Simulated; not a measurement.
# SrTiO3 (001), TiO2 faces on Rh(100): work function and capacitance, part 2 of 5

How does SrTiO3 (001), TiO2 faces on Rh(100) act as a gate dielectric or work-function layer?

Plane-wave DFT, LDA, built-in PAW.

So far, work function, upper face (eV): step 2 (the bare metal) 5.47.

**3. Film on the metal, relaxed, 16 atoms, units 1**

System of this step: 1 unit of SrTiO3 (001), TiO2 faces on Rh(100). The cell holds 16 atoms: 8 Rh, 2 Ti, 5 O and 1 Sr. Its edges and angles: a = 3.905 Å, b = 3.905 Å, c = 29.666 Å, α = 90.0°, β = 90.0°, γ = 90.0°. Regions: metal, 8 atoms (8 Rh); film, 8 atoms (2 Ti, 5 O and 1 Sr). Vacuum lies along c.

The structure is relaxed first, because levels and dipoles at a surface follow the positions of the outer atoms.

File input.yaml:

```yaml
crystal:
  lattice:
    - [3.905, 0.0, 0.0]
    - [0.0, 3.905, 0.0]
    - [0.0, 0.0, 29.6660546782]
  atoms:
    - { symbol: Rh, position: [0.0, 0.5, 0.3033770448] }
    - { symbol: Rh, position: [0.5, 0.0, 0.3033770448] }
    - { symbol: Rh, position: [0.0, 0.0, 0.3660418732] }
    - { symbol: Rh, position: [0.5, 0.5, 0.3660418732] }
    - { symbol: Rh, position: [0.0, 0.5, 0.4287067017] }
    - { symbol: Rh, position: [0.5, 0.0, 0.4287067017] }
    - { symbol: Rh, position: [0.0, 0.0, 0.4913715301] }
    - { symbol: Rh, position: [0.5, 0.5, 0.4913715301] }
    - { symbol: Ti, position: [0.5, 0.0, 0.5649910263] }
    - { symbol: O, position: [0.0, 0.0, 0.5649910263] }
    - { symbol: O, position: [0.5, 0.5, 0.5649910263] }
    - { symbol: Sr, position: [0.0, 0.5, 0.6308069907] }
    - { symbol: O, position: [0.5, 0.0, 0.6308069907] }
    - { symbol: Ti, position: [0.5, 0.0, 0.6966229552] }
    - { symbol: O, position: [0.0, 0.0, 0.6966229552] }
    - { symbol: O, position: [0.5, 0.5, 0.6966229552] }
kpoints:
  mp_grid: { grid: [10, 10, 1] }
hamiltonian:
  xc: lda
scf:
  occupations: { method: fermi_dirac, width: 0.1 }
  convergence: { dr2_threshold: 1.0e-09 }
efield:
  axis: 3
  dipole_correction: true
  ramp_position: 0.97
  ramp_width: 0.06
relax:
  f_tol: 0.01
  max_steps: 90
  constraints: [{ sites: [0, 1, 2, 3] }]
output:
  write_potential: true
  write_density: true
  volumetric_format: npy
```

Run with:

```bash
> dft run input.yaml --threads 4 --pin off --max-ram 12288MiB --backend cpu --events-out ev --progress --plain --runs-dir out
```

Numbers of over 12 decimals in the logs are rounded to 6 here.

Log:

```text
[...]
Crystal: 16 atoms, lattice volume = 452.378 Å³
Basis set: ecut = 420 eV, 8915 PW (Γ)
Bands: 120, of which v1, the nominal top of the filled ones, is band 100 counted from 1 (99 counted from 0)
Symmetry: 8 space group operations
[...]
k-points: 21 of 100
[...]
SCF iter   1: F=—  HF=-61357.532091 eV  |F-HF|=—  |Δ(HF+E_count)|=         —  Δρ=2.31e-2  dr2=2.54e1  ethr=1.77e-3  p=0.106 e·Å  D=4.25e-2 V/Å  ΔV_dip=-1.26 eV  dr2_dipole=8.72e0  V_vac-E_F(+/−)=3.85/5.11 eV  ⟨swp⟩=9.0  Hψ=11741  notcnv=0
[...]
SCF iter  14: F=-61357.120913 eV  HF=-61357.120913 eV  |F-HF|=1.27e-9  |Δ(HF+E_count)|=  4.58e-10  Δρ=2.35e-7  dr2=2.21e-10  ethr=1.00e-12  p=0.106 e·Å  D=4.26e-2 V/Å  ΔV_dip=-1.26 eV  dr2_dipole=3.97e-12  V_vac-E_F(+/−)=4.17/5.44 eV  ⟨swp⟩=7.5  Hψ=16054  notcnv=0
SCF 1 converged in 14 iterations: F = -61357.120913 eV  dr2 = 2.21e-10
[...]
relax step   1: F+E_penalty+E_count = -61357.12091264 eV  Δ(F+E_penalty+E_count) = +0.000e0 eV  max|allowed force component| = 2.341e0 eV/Å  Δτ_max = 0.0000 Å  (14 SCF iters, accepted)
[...]
iter 1 solved again at ethr=2.99e-4 eV; its pass at ethr=3.10e-3 eV (dr2=5.98e-1 eV) is discarded
[...]
SCF iter  17: F=-61357.480369 eV  HF=-61357.480369 eV  |F-HF|=8.00e-11  |Δ(HF+E_count)|=  6.48e-10  Δρ=1.17e-7  dr2=1.38e-10  ethr=1.00e-12  p=0.108 e·Å  D=4.33e-2 V/Å  ΔV_dip=-1.28 eV  dr2_dipole=2.27e-11  V_vac-E_F(+/−)=4.15/5.43 eV  ⟨swp⟩=8.7  Hψ=14972  notcnv=0
SCF 2 converged in 17 iterations: F = -61357.480369 eV  dr2 = 1.38e-10
relax step   2: F+E_penalty+E_count = -61357.48036936 eV  Δ(F+E_penalty+E_count) = -3.595e-1 eV  max|allowed force component| = 1.539e0 eV/Å  Δτ_max = 0.1943 Å  (17 SCF iters, accepted)
[...]
SCF iter  12: F=-61357.699119 eV  HF=-61357.699119 eV  |F-HF|=2.04e-10  |Δ(HF+E_count)|=   8.01e-9  Δρ=3.17e-7  dr2=8.35e-10  ethr=1.00e-12  p=0.049 e·Å  D=1.96e-2 V/Å  ΔV_dip=-0.58 eV  dr2_dipole=1.30e-10  V_vac-E_F(+/−)=4.84/5.42 eV  ⟨swp⟩=9.9  Hψ=17359  notcnv=0
SCF 3 converged in 12 iterations: F = -61357.699119 eV  dr2 = 8.35e-10
relax step   3: F+E_penalty+E_count = -61357.69911908 eV  Δ(F+E_penalty+E_count) = -2.187e-1 eV  max|allowed force component| = 1.347e0 eV/Å  Δτ_max = 0.1947 Å  (12 SCF iters, accepted)
[...]
relax step   4: F+E_penalty+E_count = -61357.78890756 eV  Δ(F+E_penalty+E_count) = -8.979e-2 eV  max|allowed force component| = 3.759e-1 eV/Å  Δτ_max = 0.2000 Å  (18 SCF iters, accepted)
[...]
relax step   5: F+E_penalty+E_count = -61357.80930595 eV  Δ(F+E_penalty+E_count) = -2.040e-2 eV  max|allowed force component| = 7.950e-2 eV/Å  Δτ_max = 0.0590 Å  (11 SCF iters, accepted)
SCF iter   1: F=—  HF=-61357.810460 eV  |F-HF|=—  |Δ(HF+E_count)|=         —  Δρ=4.25e-4  dr2=4.84e-3  ethr=7.98e-6  p=0.071 e·Å  D=2.82e-2 V/Å  ΔV_dip=-0.84 eV  dr2_dipole=1.96e-3  V_vac-E_F(+/−)=4.57/5.41 eV  ⟨swp⟩=3.3  Hψ=4990  notcnv=0  defer=20
[...]
SCF iter  10: F=-61357.810236 eV  HF=-61357.810236 eV  |F-HF|=6.98e-10  |Δ(HF+E_count)|=   3.86e-9  Δρ=2.26e-7  dr2=4.14e-10  ethr=1.00e-12  p=0.064 e·Å  D=2.58e-2 V/Å  ΔV_dip=-0.77 eV  dr2_dipole=1.50e-11  V_vac-E_F(+/−)=4.64/5.41 eV  ⟨swp⟩=9.1  Hψ=16062  notcnv=0
SCF 6 converged in 10 iterations: F = -61357.810236 eV  dr2 = 4.14e-10
relax step   6: F+E_penalty+E_count = -61357.81023627 eV  Δ(F+E_penalty+E_count) = -9.303e-4 eV  max|allowed force component| = 7.271e-3 eV/Å  Δτ_max = 0.0130 Å  (10 SCF iters, accepted)
NSCF: frozen V_eff on 21 k-points
[...]
SCF converged after 10 iterations
Free energy (F): -61357.810236 eV
[...]
Internal energy: -61357.378220 eV  (E = F + TS)
E sigma→0 (E₀):  -61357.594228 eV
Entropy (-TS):   -0.432016 eV (-27.001 meV/atom)
Fermi energy:    4.739317 eV
Dipole field:    D = 0.025796 V/Å  (p = 0.064491 e·Å, saw-weighted, corrected)
Work function:   Φ+ = 4.6430 eV   Φ− = 5.4082 eV
[...]
--- Forces (eV/Å), atoms counted from 1 ---
  atom   1  Rh     0.00000000    -0.00000000     1.04178102
  atom   2  Rh     0.00000000     0.00000000     1.15020493
  atom   3  Rh    -0.00000000    -0.00000000    -1.09473517
  atom   4  Rh    -0.00000000     0.00000000    -1.09473517
  atom   5  Rh    -0.00000000     0.00000000    -0.00127145
  atom   6  Rh    -0.00000000     0.00000000    -0.00607826
  atom   7  Rh    -0.00000000     0.00000000    -0.00223081
  atom   8  Rh    -0.00000000    -0.00000000    -0.00223081
  atom   9  Ti    -0.00000000     0.00000000    -0.00224013
  atom  10  O     -0.00000000     0.00000000     0.00310286
  atom  11  O      0.00000000    -0.00000000     0.00310286
  atom  12  Sr     0.00000000    -0.00000000     0.00727096
  atom  13  O     -0.00000000    -0.00000000    -0.00359968
  atom  14  Ti     0.00000000    -0.00000000     0.00136866
  atom  15  O      0.00000000     0.00000000     0.00024223
  atom  16  O     -0.00000000    -0.00000000     0.00024223
  max |Σ_I F_I| component: 1.94e-4 eV/Å
--- Band table (eV; the first three rows and the last of 21) ---
  k-point 0: bands = [... 96 lower, 4.8573, 4.9252, 5.0339, 5.1942, 5.2784, 5.3262, 5.3585, 5.3585, ... 16 higher]
  k-point 1: bands = [... 96 lower, 4.7197, 4.9455, 5.0562, 5.0799, 5.1484, 5.2564, 5.3280, 5.3846, ... 16 higher]
  k-point 2: bands = [... 96 lower, 4.3790, 4.5292, 4.7495, 4.8661, 4.9466, 4.9563, 5.1374, 5.2011, ... 16 higher]
  k-point 20: bands = [... 96 lower, 4.3908, 4.4847, 4.7393, 4.7393, 5.1818, 5.2266, 5.2692, 5.2692, ... 16 higher]
--- Relaxed structure (6 steps of the walk, 6 accepted, 0 SCFs on fresh bases) ---
  F+E_penalty+E_count = -61357.81023627 eV   max|allowed force component| = 7.271e-3 eV/Å
  atoms:
    - { symbol: Rh, position: [0.0, 0.500000, 0.3033770448] }
    - { symbol: Rh, position: [0.500000, 0.0, 0.3033770448] }
    - { symbol: Rh, position: [0.0, 0.0, 0.3660418732] }
    - { symbol: Rh, position: [0.500000, 0.500000, 0.3660418732] }
    - { symbol: Rh, position: [-2.1508957755353227e-18, 0.500000, 0.427249] }
    - { symbol: Rh, position: [0.500000, 0, 0.426096] }
    - { symbol: Rh, position: [-5.891804990072843e-18, 0, 0.487380] }
    - { symbol: Rh, position: [0.500000, 0.500000, 0.487380] }
    - { symbol: Ti, position: [0.500000, 0, 0.552032] }
    - { symbol: O, position: [-1.4586746846913785e-17, 0, 0.555108] }
    - { symbol: O, position: [0.500000, 0.500000, 0.555108] }
    - { symbol: Sr, position: [-1.2934452030827934e-17, 0.500000, 0.622044] }
    - { symbol: O, position: [0.500000, 0, 0.617026] }
    - { symbol: Ti, position: [0.500000, 0.0, 0.677672] }
    - { symbol: O, position: [-2.4555410846708404e-17, 0, 0.679987] }
    - { symbol: O, position: [0.500000, 0.500000, 0.679987] }
```

It took 5.2 min on 4 threads of Arm Neoverse V1, shared host; peak memory 1.9 GiB.

This run has no spin polarisation, although Rh and Ti can carry a moment.

Relaxation path:

```csv
step,energy less that of the first step (eV),largest force component (eV/Å)
1,0.0000,2.3408
2,-0.3595,1.5394
3,-0.5782,1.3469
4,-0.6680,0.3759
5,-0.6884,0.0795
6,-0.6893,0.0073
```

Forces are held to the 8 operations that the run works with; a distortion that breaks them can't arise in this run.

The atoms that moved most (Å):

```csv
atom,dx,dy,dz,length
Ti14,0.000,0.000,-0.562,0.562
O15,0.000,0.000,-0.494,0.494
O16,0.000,0.000,-0.494,0.494
O13,0.000,0.000,-0.409,0.409
Ti9,0.000,0.000,-0.384,0.384
O10,0.000,0.000,-0.293,0.293
O11,0.000,0.000,-0.293,0.293
Sr12,0.000,0.000,-0.260,0.260
```

Numbers from this step:

- energy at zero smearing: -61357.5942 eV
- work function, upper face: 4.643 eV
- work function, lower face: 5.408 eV
- dipole along the normal: 0.06449 e·Å
- step between the vacuum levels: -0.7653 eV

Running mean over 1.859 and then 3.905 Å of the planar mean; the ramp of the sawtooth is left out. Table of electron's electrostatic potential energy less the Fermi level by z:

```csv
z (Å),electron's electrostatic potential energy less the Fermi level (eV)
4,5.40
5,5.36
6,4.61
7,1.22
8,-3.22
9,-7.69
10,-11.5
11,-12.6
12,-12.9
13,-12.8
14,-11.7
15,-10.1
16,-8.50
17,-7.74
18,-7.77
19,-7.30
20,-4.94
21,-1.44
22,1.83
23,4.09
24,4.62
25,4.64
26,4.64
```

The relaxation took 6 steps and lowered the energy by 0.69 eV; the largest force on the free atoms ends at 0.0073 eV/Å.

The work function is now 4.64 eV, -0.83 eV from the bare metal.

**4. Atoms held, 16 atoms, units 1, field 0.1 V/Å**

A sawtooth potential applies the field, turning back in the middle of the vacuum. With the dipole correction the typed value is the field outside the slab. The induced dipole is small, so the SCF threshold is tight.

File input.yaml:

```yaml
crystal:
  lattice:
    - [3.905, 0.0, 0.0]
    - [0.0, 3.905, 0.0]
    - [0.0, 0.0, 29.6660546782]
  atoms:
    - { symbol: Rh, position: [0.0, 0.5, 0.3033770448] }
    - { symbol: Rh, position: [0.5, 0.0, 0.3033770448] }
    - { symbol: Rh, position: [0.0, 0.0, 0.3660418732] }
    - { symbol: Rh, position: [0.5, 0.5, 0.3660418732] }
    - { symbol: Rh, position: [0.0, 0.5, 0.4272494575] }
    - { symbol: Rh, position: [0.5, 0.0, 0.4260955812] }
    - { symbol: Rh, position: [0.0, 0.0, 0.4873797985] }
    - { symbol: Rh, position: [0.5, 0.5, 0.4873797985] }
    - { symbol: Ti, position: [0.5, 0.0, 0.5520321254] }
    - { symbol: O, position: [0.0, 0.0, 0.5551084219] }
    - { symbol: O, position: [0.5, 0.5, 0.5551084219] }
    - { symbol: Sr, position: [0.0, 0.5, 0.6220438255] }
    - { symbol: O, position: [0.5, 0.0, 0.6170258373] }
    - { symbol: Ti, position: [0.5, 0.0, 0.6776719526] }
    - { symbol: O, position: [0.0, 0.0, 0.6799865239] }
    - { symbol: O, position: [0.5, 0.5, 0.6799865239] }
kpoints:
  mp_grid: { grid: [10, 10, 1] }
hamiltonian:
  xc: lda
scf:
  occupations: { method: fermi_dirac, width: 0.1 }
  convergence: { dr2_threshold: 1.0e-10 }
efield:
  axis: 3
  dipole_correction: true
  ramp_position: 0.9575
  ramp_width: 0.0722
  amplitude: 0.1
output:
  write_potential: true
  write_density: true
  volumetric_format: npy
```

Log:

```text
[...]
Crystal: 16 atoms, lattice volume = 452.378 Å³
Basis set: ecut = 420 eV, 8915 PW (Γ)
Bands: 120, of which v1, the nominal top of the filled ones, is band 100 counted from 1 (99 counted from 0)
Symmetry: 8 space group operations
[...]
k-points: 21 of 100
[...]
SCF iter   1: F=—  HF=-61374.788361 eV  |F-HF|=—  |Δ(HF+E_count)|=         —  Δρ=1.12e-1  dr2=1.97e2  ethr=3.10e-3  p=0.119 e·Å  D=4.77e-2 V/Å  ΔV_dip=-1.42 eV  dr2_dipole=6.84e1  V_vac-E_F(+/−)=6.89/5.62 eV  ⟨swp⟩=9.1  Hψ=11854  notcnv=0
[...]
SCF iter  17: F=-61357.822237 eV  HF=-61357.822237 eV  |F-HF|=2.76e-10  |Δ(HF+E_count)|=  1.53e-10  Δρ=6.60e-8  dr2=3.02e-11  ethr=1.00e-12  p=0.176 e·Å  D=7.02e-2 V/Å  ΔV_dip=-2.08 eV  dr2_dipole=2.43e-12  V_vac-E_F(+/−)=5.36/4.76 eV  ⟨swp⟩=12.3  Hψ=7564  notcnv=0
SCF 1 converged in 17 iterations: F = -61357.822237 eV  dr2 = 3.02e-11
[...]
SCF converged after 17 iterations
Free energy (F): -61357.822237 eV
[...]
Internal energy: -61357.390375 eV  (E = F + TS)
E sigma→0 (E₀):  -61357.606306 eV
Entropy (-TS):   -0.431862 eV (-26.991 meV/atom)
Fermi energy:    4.689780 eV
Dipole field:    D = 0.070208 V/Å  (p = 0.175520 e·Å, saw-weighted, corrected)
Work function:   not extracted (applied field tilts the vacuum); planar V_es + V_field profile in the machine report
[...]
--- Band table (eV; the first three rows and the last of 21) ---
  k-point 0: bands = [... 96 lower, 4.8081, 4.8684, 4.9833, 5.1591, 5.2292, 5.2770, 5.3102, 5.3102, ... 16 higher]
  k-point 1: bands = [... 96 lower, 4.6707, 4.8957, 5.0073, 5.0306, 5.0973, 5.2073, 5.2819, 5.3331, ... 16 higher]
  k-point 2: bands = [... 96 lower, 4.3296, 4.4794, 4.6999, 4.8150, 4.8974, 4.9066, 5.0890, 5.1541, ... 16 higher]
  k-point 20: bands = [... 96 lower, 4.3425, 4.4349, 4.6903, 4.6903, 5.1327, 5.1776, 5.2200, 5.2200, ... 16 higher]
```

Wall time 82 s (4 threads); peak memory 2.1 GiB; 5.3 min of CPU time.

This step gave:

```
energy at zero smearing : -61357.6063 eV
dipole along the normal : 0.1755 e·Å
```

The dipole is 0.176 e·Å.

**5. Atoms held, 16 atoms, units 1, field -0.1 V/Å**

Changes to input.yaml since step 4:

```diff
@@ -34,3 +34,3 @@
   ramp_width: 0.0722
-  amplitude: 0.1
+  amplitude: -0.1
 output:
```

Log:

```text
[...]
Crystal: 16 atoms, lattice volume = 452.378 Å³
Basis set: ecut = 420 eV, 8915 PW (Γ)
Bands: 120, of which v1, the nominal top of the filled ones, is band 100 counted from 1 (99 counted from 0)
Symmetry: 8 space group operations
[...]
k-points: 21 of 100
[...]
SCF iter   1: F=—  HF=-61374.782838 eV  |F-HF|=—  |Δ(HF+E_count)|=         —  Δρ=1.12e-1  dr2=2.03e2  ethr=3.10e-3  p=-0.119 e·Å  D=-4.75e-2 V/Å  ΔV_dip=1.41 eV  dr2_dipole=7.19e1  V_vac-E_F(+/−)=5.59/6.89 eV  ⟨swp⟩=9.3  Hψ=11871  notcnv=0
[...]
SCF iter  18: F=-61357.809336 eV  HF=-61357.809336 eV  |F-HF|=1.75e-10  |Δ(HF+E_count)|=  1.46e-11  Δρ=4.12e-8  dr2=1.06e-11  ethr=1.00e-12  p=-0.047 e·Å  D=-1.86e-2 V/Å  ΔV_dip=0.55 eV  dr2_dipole=2.96e-13  V_vac-E_F(+/−)=3.86/6.01 eV  ⟨swp⟩=2.9  Hψ=4739  notcnv=0
SCF 1 converged in 18 iterations: F = -61357.809336 eV  dr2 = 1.06e-11
[...]
SCF converged after 18 iterations
Free energy (F): -61357.809336 eV
[...]
Internal energy: -61357.377129 eV  (E = F + TS)
E sigma→0 (E₀):  -61357.593232 eV
Entropy (-TS):   -0.432208 eV (-27.013 meV/atom)
Fermi energy:    4.777959 eV
Dipole field:    D = -0.018604 V/Å  (p = -0.046509 e·Å, saw-weighted, corrected)
Work function:   not extracted (applied field tilts the vacuum); planar V_es + V_field profile in the machine report
[...]
--- Band table (eV; the first three rows and the last of 21) ---
  k-point 0: bands = [... 96 lower, 4.8957, 4.9708, 5.0738, 5.2148, 5.3167, 5.3578, 5.3662, 5.3959, ... 16 higher]
  k-point 1: bands = [... 96 lower, 4.7577, 4.9843, 5.0942, 5.1183, 5.1886, 5.2946, 5.3626, 5.4245, ... 16 higher]
  k-point 2: bands = [... 96 lower, 4.4175, 4.5681, 4.7883, 4.9063, 4.9850, 4.9952, 5.1748, 5.2372, ... 16 higher]
  k-point 20: bands = [... 96 lower, 4.4283, 4.5236, 4.7775, 4.7775, 5.2200, 5.2646, 5.3076, 5.3076, ... 16 higher]
```

The job ended after 84 s (4 threads; peak memory 2.1 GiB; 5.5 min of CPU time).

This step gave:

| Property | Result |
| --- | --- |
| energy at zero smearing | -61357.5932 eV |
| dipole along the normal | -0.04651 e·Å |

The dipole is -0.0465 e·Å.

**6. Response with the atoms held, 16 atoms, units 1**

This step: plane-wave DFT, LDA, built-in PAW; a film on a metal in a field, atoms held.

The two fields give this film's response with the atoms held: the electronic part.

Numbers from this step:

- equivalent conductor thickness p/(ε₀AE): 13.17 Å
- distance between the outer atoms: 11.17 Å
- vacuum-equivalent thickness: -0.3779 Å
- film thickness: 5.714 Å

Local field over the applied field, running mean. From the potentials at -0.1 and 0.1 V/Å; running mean over 1.859 and then 3.905 Å. Local field over applied field against z:

```csv
z (Å),local field over applied field
4.5,0.982
5.0,0.958
5.5,0.909
6.0,0.829
6.5,0.723
7.0,0.600
7.5,0.471
8.0,0.348
8.5,0.233
9.0,0.134
9.5,0.0600
10.0,0.0173
10.5,-1.7e-4
11.0,-0.00197
11.5,9.3e-5
12.0,8.8e-4
12.5,0.00151
13.0,0.00366
13.5,0.00793
14.0,0.0148
14.5,0.0251
15.0,0.0405
15.5,0.0596
16.0,0.0799
16.5,0.0977
17.0,0.111
17.5,0.121
18.0,0.131
18.5,0.145
19.0,0.173
19.5,0.223
20.0,0.298
20.5,0.393
21.0,0.500
21.5,0.611
22.0,0.721
22.5,0.820
23.0,0.899
23.5,0.952
24.0,0.981
24.5,0.993
25.0,0.998
```

The induced electron density oscillates, so the rows of the table below give means over windows of 1 Å about each position, cut where the curve ends. Its maxima inside the range that stand out by 2 % of the span (Å: e/Å³ per V/Å): 7.9: 0.00417, 9.0: 3.8e-4, 9.6: -4.1e-5, 10.5: 2.2e-4, 11.1: 2.4e-4, 14.1: 7.0e-5, 15.6: 3.1e-5, 16.5: 3.7e-4, 17.8: 8.8e-4, 19.6: 5.5e-4, 20.3: -4.9e-4. Its minima: 8.8: -8.2e-4, 9.3: -5.3e-4, 9.9: -2.2e-4, 10.8: -1.3e-4, 13.5: -1.2e-4, 15.0: -5.6e-4, 16.0: -4.1e-4, 16.9: -0.00173, 19.0: -4.9e-4, 20.2: -6.7e-4, 20.9: -0.00373.

Electrons, planar mean, per unit field. Induced electron density against z; means over each step:

```csv
z (Å),induced electron density (e/Å³ per V/Å)
5,6.3e-5
6,4.5e-4
7,0.00210
8,0.00318
9,-2.4e-4
10,-8.8e-5
11,8.3e-5
12,-3.4e-5
13,-1.4e-7
14,-1.3e-5
15,-2.7e-4
16,-7.6e-5
17,-8.4e-4
18,6.2e-4
19,-1.0e-4
20,-2.8e-4
21,-0.00309
22,-0.00127
23,-1.8e-4
24,-1.7e-5
25,-2.1e-6
```

By hand: between -0.1 and 0.1 V/Å the dipole changes by 0.2220 e·Å, a slope of 1.110 e·Å²/V. A perfect conductor of thickness t has p = ε₀AEt, so t = 180.95 × 1.110 / 15.249 = 13.17 Å (e/ε₀ = 180.95 V·Å, A in Å²).

From the metal's top layer to the film's top atom it is 5.7 Å, gap included. Seen from far outside, the potential is that of a bare conductor whose surface lies 0.38 Å over the top atom: the vacuum-equivalent thickness, -0.38 Å.

(Continued in part 3 of 5.)

[Logs are printed without paths, hosts, clocks, repeated set-up lines and the standing remarks that a program may print on its own settings, such as how far it seeks lower states.]

[Hosts, paths, dates, database ids (printed as entryN), source tags and the programs' standing remarks are cut or masked in the printed files.]

[Maps of the electrostatic potential energy from the program leave out the sawtooth potential of an applied field or a dipole correction, so their vacuum need not be flat; planar profiles and work functions include it.]
